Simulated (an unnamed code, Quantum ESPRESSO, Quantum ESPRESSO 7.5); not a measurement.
**Gate doping of 1T-CdCl2, 1 layer**

Wanted: induced charge and band edges of 1T-CdCl2, 1 layer beside a charged plate.

Calculated with Quantum ESPRESSO 7.5; plane-wave DFT, PBE, GBRV ultrasoft pseudopotentials (geometry by the unnamed code with PAW datasets; geometry under PBE).

### Step 1. Set-up

The cell holds 3 atoms: 2 Cl and 1 Cd. Its edges and angles: a = 3.910 Å, b = 3.910 Å, c = 23.789 Å, α = 90.0°, β = 90.0°, γ = 120.0°. It derives from CdCl2. Vacuum lies along c.

### Step 2. Geometry from the unnamed code

A relaxation in the unnamed code fixes the structure of this slab for the runs on it.

Input file input.yaml:

```yaml
crystal:
  lattice:
    - [3.91, 0.0, 0.0]
    - [-1.955, 3.3861593288, 0.0]
    - [0.0, 0.0, 23.788854382]
  atoms:
    - { symbol: Cl, position: [0.6666666667, 0.3333333333, 0.462401418] }
    - { symbol: Cd, position: [0.0, 0.0, 0.5] }
    - { symbol: Cl, position: [0.3333333333, 0.6666666667, 0.537598582] }
kpoints:
  mp_grid: { grid: [12, 12, 1] }
hamiltonian:
  xc: pbe
scf:
  occupations: { method: fermi_dirac, width: 0.05 }
  convergence: { dr2_threshold: 1.0e-08 }
efield:
  axis: 3
  dipole_correction: true
  ramp_position: 0.97
  ramp_width: 0.04
relax:
  f_tol: 0.01
  cell: { fix: [c, alpha, beta] }
output:
  write_potential: true
  write_density: true
  volumetric_format: npy
```

The run is started by

```
dft run input.yaml --threads 4 --pin off --max-ram 8192MiB --backend cpu --events-out ev --progress --plain --runs-dir out
```

Numbers of over 12 decimals in the logs are rounded to 6 here.

Log:

```text
Warning: relax.cell: scf.convergence.dr2_threshold = 1e-8 eV is looser than the 3e-10 eV advised for a relaxation that steers and ends on the stress (1e-10 eV for each atom of the cell: 3). What an SCF threshold leaves in a stress goes as its square root, and in the free energy as the threshold itself, and one threshold admits the most on a small cell: [figures from the program's tests cut] Set scf.convergence.dr2_threshold to 3e-10 eV or tighter. The threshold is an SCF's pass mark: one that does not reach it within its budget of iterations ends unconverged, or closes short of it on a stop that the run arms, and scf.convergence.dr2_threshold's page says what that costs each kind of run
Engine: dft, aarch64-unknown-linux-gnu
Pseudopotentials: kind: paw
Pseudopotential: Cl, paw, valence charge 7, recommended cutoff 420 eV (normal), Cl.paw
Pseudopotential: Cd, paw, valence charge 20, recommended cutoff 420 eV (normal), Cd.paw
Functional definition: PBE
  parameter kappa = 0.804
  parameter beta = 0.066725
  exchange = pbe_x(kappa = kappa, mu = beta*pi^2/3)
  correlation = pbe_c(beta = beta)
Crystal: 3 atoms, lattice volume = 314.962 Å³
Basis set: ecut = 420 eV, 6271 PW (Γ), exchange–correlation on 54×54×320 points (8 copies of the dense FFT grid, shifted against one another)
Bands: 21, of which v1, the nominal top of the filled ones, is band 17 counted from 1 (16 counted from 0)
Symmetry: 6 space group operations
k-points: 19 of 144 (time reversal used)
Non-local potential: Cl, projectors of the file, l = 0: 2, l = 1: 2, l = 2: 2
Non-local potential: Cd, projectors of the file, l = 0: 3, l = 1: 2, l = 2: 2, l = 3: 1
PAW form: soft (Blöchl's): semilocal exchange-correlation on the pseudo side does not see the compensation charge
PAW one-centre angular grid: Cl, 110 points (default); XC on 64 Gauss nodes
PAW one-centre angular grid: Cd, 590 points (default); XC on 64 Gauss nodes
Initial density: superposition of atomic densities (neutral atoms: chi_scale 0, normalization atom), corrected by the library's trained network
Initial wavefunctions: pseudopotential atomic-orbital guess
Functional: x = pbe(κ = 0.804, μ = 0.219515), c = pbe(β = 0.066725)
SCF iter   1: F=—  HF=-10414.783620 eV  |F-HF|=—  |Δ(HF+E_count)|=         —  Δρ=8.26e-4  dr2=1.66e-3  ethr=1.77e-3  p=0.000 e·Å  D=2.10e-7 V/Å  ΔV_dip=-0.00 eV  dr2_dipole=2.43e-9  V_vac-E_F(+/−)=4.85/4.85 eV  ⟨swp⟩=8.8  Hψ=2405  notcnv=0
efield: sawtooth ramp at fractional position 0.9700 (set: `efield.ramp_position`, or a place that a band, a saddle search or an elastic batch's reference lends), width 0.0400; the density the first Hamiltonian is built on has a dipole p = 0.000 e·Å; the dipole correction subtracts the counter field D = 2.10e-7 V/Å, which shifts the + side's vacuum level by -0.00 eV against the − side's; the planar-averaged density in the ramp window peaks in size at 4.5e-7 e/Å³
preconditioner: auto → Resta (q_TF=auto, 1.883 Å⁻¹)  ε∞=1.7  [insulator: Δε(μ)=3.916 eV  Ē_g=12.916 eV  σ=0.050 eV  W_gap=1.00  n_scr=32 (ndim 8)  ℏωp=10.7 eV  f_vac=0.782  D(μ)=0.00/eV (n_scr^D=0)  ε∞_Penn≈1.7  vacuum switching on, ρ_ref=1.2e-2 e/Å³]
SCF iter   2: F=—  HF=-10414.785943 eV  |F-HF|=—  |Δ(HF+E_count)|=   2.32e-3  Δρ=3.94e-4  dr2=4.45e-4  ethr=4.87e-6  p=-0.000 e·Å  D=-1.72e-5 V/Å  ΔV_dip=0.00 eV  dr2_dipole=2.54e-9  V_vac-E_F(+/−)=4.82/4.82 eV  ⟨swp⟩=3.1  Hψ=1095  notcnv=0
SCF iter   3: F=—  HF=-10414.786052 eV  |F-HF|=—  |Δ(HF+E_count)|=   1.09e-4  Δρ=1.80e-4  dr2=6.63e-5  ethr=1.31e-6  p=-0.000 e·Å  D=-8.33e-7 V/Å  ΔV_dip=0.00 eV  dr2_dipole=2.70e-11  V_vac-E_F(+/−)=4.81/4.81 eV  ⟨swp⟩=2.2  Hψ=607  notcnv=0
SCF iter   4: F=—  HF=-10414.786254 eV  |F-HF|=—  |Δ(HF+E_count)|=   2.03e-4  Δρ=5.03e-5  dr2=5.56e-6  ethr=1.95e-7  p=-0.000 e·Å  D=-4.71e-6 V/Å  ΔV_dip=0.00 eV  dr2_dipole=3.53e-10  V_vac-E_F(+/−)=4.80/4.80 eV  ⟨swp⟩=2.7  Hψ=735  notcnv=0
SCF iter   5: F=—  HF=-10414.786292 eV  |F-HF|=—  |Δ(HF+E_count)|=   3.76e-5  Δρ=1.81e-5  dr2=1.29e-6  ethr=1.63e-8  p=0.000 e·Å  D=3.63e-6 V/Å  ΔV_dip=-0.00 eV  dr2_dipole=2.08e-10  V_vac-E_F(+/−)=4.79/4.79 eV  ⟨swp⟩=2.3  Hψ=721  notcnv=0
SCF iter   6: F=—  HF=-10414.786292 eV  |F-HF|=—  |Δ(HF+E_count)|=   1.11e-7  Δρ=4.83e-6  dr2=7.08e-8  ethr=3.78e-9  p=-0.000 e·Å  D=-2.55e-6 V/Å  ΔV_dip=0.00 eV  dr2_dipole=1.10e-10  V_vac-E_F(+/−)=4.79/4.79 eV  ⟨swp⟩=2.1  Hψ=620  notcnv=0
SCF iter   7: F=-10414.786292 eV  HF=-10414.786292 eV  |F-HF|=5.92e-9  |Δ(HF+E_count)|=   9.91e-8  Δρ=8.63e-7  dr2=6.95e-9  ethr=2.94e-11  p=0.000 e·Å  D=6.62e-6 V/Å  ΔV_dip=-0.00 eV  dr2_dipole=7.99e-10  V_vac-E_F(+/−)=4.79/4.79 eV  ⟨swp⟩=10.1  Hψ=2961  notcnv=0
SCF 1 converged in 7 iterations: F = -10414.786292 eV  dr2 = 6.95e-9
  greatest PAW one-centre occupation: 1.000 electrons in one spin orbital (limit 2), on the Cd atom at site 1 (counted from 0), in its partial waves of l = 0
relax step   1: F+E_penalty+E_count = -10414.78629210 eV  Δ(F+E_penalty+E_count) = +0.000e0 eV  max|allowed force component| = 3.977e0 eV/Å  Δτ_max = 0.0000 Å  P = +5.192 GPa  Ω = 314.962 Å³  fix = [c, alpha, beta]  reactions: c +3.620 GPa  (7 SCF iters, accepted)
Crystal: 3 atoms, lattice volume = 322.149 Å³
Basis set: ecut = 420 eV, 6367 PW (Γ), exchange–correlation on 54×54×320 points (8 copies of the dense FFT grid, shifted against one another)
Initial density: handed on by an earlier stage of this run
Initial wavefunctions: those handed on with the density
iter 1 solved again at ethr=1.41e-4 eV; its pass at ethr=3.10e-3 eV (dr2=4.80e-2 eV) is discarded
SCF iter   1: F=—  HF=-10416.147201 eV  |F-HF|=—  |Δ(HF+E_count)|=         —  Δρ=3.82e-3  dr2=4.88e-2  ethr=1.41e-4  p=0.000 e·Å  D=7.03e-6 V/Å  ΔV_dip=-0.00 eV  dr2_dipole=1.03e-9  V_vac-E_F(+/−)=5.18/5.18 eV  ⟨swp⟩=2.1  Hψ=2613  notcnv=0
efield: sawtooth ramp at fractional position 0.9700 (set: `efield.ramp_position`, or a place that a band, a saddle search or an elastic batch's reference lends), width 0.0400; the density the first Hamiltonian is built on has a dipole p = 0.000 e·Å; the dipole correction subtracts the counter field D = 7.03e-6 V/Å, which shifts the + side's vacuum level by -0.00 eV against the − side's; the planar-averaged density in the ramp window peaks in size at 2.1e-7 e/Å³
preconditioner: auto → Resta (q_TF=auto, 1.876 Å⁻¹)  ε∞=1.7  [insulator: Δε(μ)=4.024 eV  Ē_g=12.595 eV  σ=0.050 eV  W_gap=1.00  n_scr=32 (ndim 8)  ℏωp=10.5 eV  f_vac=0.771  D(μ)=0.00/eV (n_scr^D=0)  ε∞_Penn≈1.7  vacuum switching on, ρ_ref=1.2e-2 e/Å³]
[...]
relax step   4: F+E_penalty+E_count = -10416.75093419 eV  Δ(F+E_penalty+E_count) = -8.371e-2 eV  max|allowed force component| = 2.428e-1 eV/Å  Δτ_max = 0.1888 Å  P = -0.329 GPa  Ω = 317.255 Å³  energy of the carried Pulay correction = -1.046e-4 eV  fix = [c, alpha, beta]  reactions: c -0.360 GPa  (7 SCF iters, accepted)
[...]
relax step   5: F+E_penalty+E_count = -10416.76240587 eV  Δ(F+E_penalty+E_count) = -1.147e-2 eV  max|allowed force component| = 2.219e-2 eV/Å  Δτ_max = 0.0414 Å  P = -0.071 GPa  Ω = 316.955 Å³  energy of the carried Pulay correction = -9.097e-5 eV  fix = [c, alpha, beta]  reactions: c -0.031 GPa  (6 SCF iters, accepted)
[...]
relax step   6: F+E_penalty+E_count = -10416.76294663 eV  Δ(F+E_penalty+E_count) = -5.408e-4 eV  max|allowed force component| = 2.438e-3 eV/Å  Δτ_max = 0.0008 Å  P = -0.023 GPa  Ω = 315.768 Å³  energy of the carried Pulay correction = -3.687e-5 eV  fix = [c, alpha, beta]  reactions: c +0.005 GPa  (5 SCF iters, accepted)
Initial wavefunctions: pseudopotential atomic-orbital guess (no wavefunctions were taken with the density)
iter 1 solved again at ethr=5.11e-6 eV; its pass at ethr=3.10e-3 eV (dr2=1.74e-3 eV) is discarded
SCF iter   1: F=—  HF=-10416.762942 eV  |F-HF|=—  |Δ(HF+E_count)|=         —  Δρ=2.82e-6  dr2=7.28e-9  ethr=5.11e-6  p=-0.000 e·Å  D=-1.59e-7 V/Å  ΔV_dip=0.00 eV  dr2_dipole=2.22e-11  V_vac-E_F(+/−)=6.02/6.02 eV  ⟨swp⟩=2.8  Hψ=3427  notcnv=0
efield: sawtooth ramp at fractional position 0.9700 (set: `efield.ramp_position`, or a place that a band, a saddle search or an elastic batch's reference lends), width 0.0400; the density the first Hamiltonian is built on has a dipole p = -0.000 e·Å; the dipole correction subtracts the counter field D = -1.59e-7 V/Å, which shifts the + side's vacuum level by +0.00 eV against the − side's; the planar-averaged density in the ramp window peaks in size at 2.6e-8 e/Å³
eigensolver tolerance schedule: the retry pair's looser diagonalisation over-reported the residual by 238583.31 of it (diagonalisation noise at an unbounded share of the residual, at the tolerance the schedule requests for it); recorded, not acted on — ethr = c·dr2/N_el stays at c = 1.0e-1
preconditioner: auto → Resta (q_TF=auto, 1.882 Å⁻¹)  ε∞=1.7  [insulator: Δε(μ)=3.895 eV  Ē_g=12.355 eV  σ=0.050 eV  W_gap=1.00  n_scr=32 (ndim 8)  ℏωp=10.7 eV  f_vac=0.746  D(μ)=0.00/eV (n_scr^D=0)  ε∞_Penn≈1.7  vacuum switching on, ρ_ref=1.1e-2 e/Å³]
SCF iter   2: F=—  HF=-10416.762973 eV  |F-HF|=—  |Δ(HF+E_count)|=   3.12e-5  Δρ=1.72e-6  dr2=3.71e-9  ethr=2.14e-11  p=0.000 e·Å  D=1.36e-6 V/Å  ΔV_dip=-0.00 eV  dr2_dipole=4.38e-11  V_vac-E_F(+/−)=6.02/6.02 eV  ⟨swp⟩=16.5  Hψ=3854  notcnv=0
iter 3 met the thresholds in force, and the SCF goes on: an eigenvalue changes by 8.93 meV, over its tolerance of 3.16 meV (output.eigenvalues, Limitations)
SCF iter   3: F=-10416.762976 eV  HF=-10416.762974 eV  |F-HF|=1.20e-6  |Δ(HF+E_count)|=   1.04e-6  Δρ=8.15e-7  dr2=4.47e-10  ethr=1.09e-11  p=-0.000 e·Å  D=-2.50e-7 V/Å  ΔV_dip=0.00 eV  dr2_dipole=4.82e-13  V_vac-E_F(+/−)=6.02/6.02 eV  ⟨swp⟩=6.8  Hψ=2577  notcnv=0
SCF iter   4: F=-10416.762976 eV  HF=-10416.762976 eV  |F-HF|=1.49e-7  |Δ(HF+E_count)|=   1.06e-6  Δρ=1.97e-7  dr2=8.73e-11  ethr=1.31e-12  p=0.000 e·Å  D=4.24e-7 V/Å  ΔV_dip=-0.00 eV  dr2_dipole=6.18e-12  V_vac-E_F(+/−)=6.02/6.02 eV  ⟨swp⟩=7.1  Hψ=2494  notcnv=0
SCF 7 converged in 4 iterations: F = -10416.762976 eV  dr2 = 8.73e-11
relax step   7: F+E_penalty+E_count = -10416.76297567 eV  Δ(F+E_penalty+E_count) = -2.904e-5 eV  max|allowed force component| = 2.432e-3 eV/Å  Δτ_max = 0.0000 Å  P = -0.024 GPa  Ω = 315.768 Å³  fix = [c, alpha, beta]  reactions: c +0.003 GPa  stress off target by 3.73e-2 GPa on what of the cell is left free  SCF on the basis re-selected at this cell (its energy is not comparable with the rows above)  (4 SCF iters)
basis re-selected at this cell: Δ(F+E_penalty+E_count) = -2.904e-5 eV, ΔP = -0.001 GPa vs the last step (what re-selecting the basis moved, of the pressure what is left beyond the Pulay correction that the steps carried, after the strain that the cell walked since its last selection, with what the two solves' SCF thresholds leave and, on support functions, any second-order correction that the steps lacked; it is no m [...]
WARN: The input density's exchange-correlation potential varies sharply where the density is thin. Do not read a vacuum level from v_tot or v_xc, or from such a field of the output density. On a cell that repeats whose density bears no net charge and no dipole along the vacuum's axis use v_es (v_loc + v_h of the components); under efield.dipole_correction with no amplitude use v_es + v_field, which holds any external [...]
SCF converged after 4 iterations
an eigenvalue changed by more than its tolerance at an iteration that met the thresholds in force, so the SCF went on 1 time: the last check found none over its tolerance
Free energy (F): -10416.762976 eV
Harris-Foulkes:  -10416.762976 eV  (|F-HF|=1.49e-7)
Internal energy: -10416.762976 eV  (E = F + TS)
E sigma→0 (E₀):  -10416.762976 eV
Fermi energy:    -3.230742 eV
Dipole field:    D = -0.000002 V/Å  (p = -0.000004 e·Å, saw-weighted, corrected)
Work function:   Φ+ = 6.0158 eV   Φ− = 6.0158 eV
Levels:          The Fermi level and band energies are counted from a zero that moves with the ramp; work functions are not
--- Per-component energies (eV) ---
  E_band       = -871.862860
  E_kinetic    = 825.424625
  E_local      = -26615.437782  (includes V_loc(G=0)·N_el)
  E_nonlocal   = 92.457598
  E_hartree    = 12913.087980
  E_xc         = -389.480754
  E_vxc        = -463.630346  (∫ρ·V_xc dr)
  E_paw        = -5403.689877  (= ΣΔE_a)
  E_vpaw       = -536.853087  (= ΣTr[D̂ρ^β])
  E_aug_tail   = 0.000192  (compensation charges beyond the density's cutoff)
  E_efield     = 0.000000  (sawtooth field / dipole correction)
  E_vefield    = 0.000018  (∫n·V_field dr)
  E_ewald      = 8160.875041
  E_smearing   = -0.000000  (= −TS)
  E_closure    = 0.000000  (closes the sum)
  Σ components = -10416.762976   (vs F -10416.762976, Δ=0.00e0)
--- Forces (eV/Å), atoms counted from 1 ---
  atom   1  Cl     0.00000000     0.00000000    -0.00242799
  atom   2  Cd     0.00000000    -0.00000000    -0.00000367
  atom   3  Cl     0.00000000    -0.00000000     0.00243166
  max |Σ_I F_I| component: 4.77e-9 eV/Å
--- Stress (GPa, compression-positive) ---
       -0.037334       0.000000       0.000000
        0.000000      -0.037334      -0.000000
        0.000000      -0.000000       0.003481
  P = ⅓ Tr σ = -0.0237 GPa (-0.237 kbar)
--- Band table (eV; the first three rows and the last of 19) ---
  k-point 0: bands = [... 13 lower, -5.7761, -5.7708, -5.2706, -5.2706, -1.3752, 0.9718, 2.5171, 2.5267]
  k-point 1: bands = [... 13 lower, -5.8310, -5.7434, -5.4022, -5.2741, -1.1958, 1.1920, 2.5606, 2.5997]
  k-point 2: bands = [... 13 lower, -5.9805, -5.7354, -5.6517, -5.2816, -0.7903, 1.6834, 2.5857, 2.8474]
  k-point 18: bands = [... 13 lower, -7.1308, -6.7858, -5.4711, -5.4711, 0.0362, 3.3909, 3.3909, 4.3201]
--- Relaxed structure (6 steps of the walk, 6 accepted, 1 SCFs on fresh bases) ---
  F+E_penalty+E_count = -10416.76297567 eV   max|allowed force component| = 2.432e-3 eV/Å   (the final SCF, on the basis selected at the relaxed cell)
  cell:  # Å, volume = 315.7681 Å³
    - [3.915003, 0, 0]
    - [-1.957501, 3.390492, 0]
    - [0, 0, 23.788854382]
  atoms:
    - { symbol: Cl, position: [0.666667, 0.333333, 0.439858] }
    - { symbol: Cd, position: [0, 0, 0.500000] }
    - { symbol: Cl, position: [0.333333, 0.666667, 0.560142] }
```

The job ended after 14 s (4 threads of Arm Neoverse V2, shared host; peak memory 0.58 GiB).

The steps of the relaxation:

| step | energy less that of the first step (eV) | largest force component (eV/Å) | pressure (GPa) | volume (Å³) |
| --- | --- | --- | --- | --- |
| 1 | 0.0000 | 3.9774 | 5.19 | 314.96 |
| 2 | -1.3470 | 2.0619 | 2.36 | 322.15 |
| 3 | -1.8809 | 0.7333 | 0.73 | 321.87 |
| 4 | -1.9646 | 0.2428 | -0.33 | 317.26 |
| 5 | -1.9761 | 0.0222 | -0.07 | 316.96 |
| 6 | -1.9767 | 0.0024 | -0.02 | 315.77 |
| 7* | -1.9767 | 0.0024 | -0.02 | 315.77 |

Relaxation steps marked * repeat the geometry before them on a plane-wave basis chosen anew for their cell, so energy and pressure can jump there.

Forces are held to the 6 operations that the run works with; a distortion that breaks them can't arise in this run.

| cell as run | before | after | change |
| --- | --- | --- | --- |
| a (Å) | 3.910 | 3.915 | +0.1 % |
| b (Å) | 3.910 | 3.915 | +0.1 % |

The atoms that moved most (Å, along periodic axes as changes of fractional coordinates times the final cell, across vacuum about the mean position):

| atom | dx | dy | dz | length |
| --- | --- | --- | --- | --- |
| Cl3 | 0.000 | 0.000 | 0.536 | 0.536 |
| Cl1 | 0.000 | 0.000 | -0.536 | 0.536 |

Final coordinates:

```xyz
3
Lattice="3.9150 0.0000 0.0000 -1.9575 3.3905 0.0000 0.0000 0.0000 23.7889" Properties=species:S:1:pos:R:3
Cl    1.9575    1.1302   10.4637
Cd    0.0000    0.0000   11.8944
Cl    0.0000    2.2603   13.3251
```

This step gave:

| Quantity | Value |
| --- | --- |
| free energy | -10416.7630 eV |
| Fermi energy | -3.231 eV |
| gap by band count | 3.895 eV |
| symmetry operations | 6 |
| dipole along the normal | -3.91e-6 e·Å |
| vacuum level at the upper face over a Fermi level inside the gap | 6.016 eV |
| vacuum level at the lower face over a Fermi level inside the gap | 6.016 eV |

[end of part 1 of 7]

[Logs are printed without paths, hosts, clocks, repeated set-up lines and the standing remarks that a program may print on its own settings, such as how far it seeks lower states.]

[Hosts, paths, dates, database ids (printed as entryN), source tags and the programs' standing remarks are cut or masked in the printed files.]

[Maps of the electrostatic potential energy from the unnamed code leave out the sawtooth potential of an applied field or a dipole correction, so their vacuum need not be flat; planar profiles and work functions include it.]
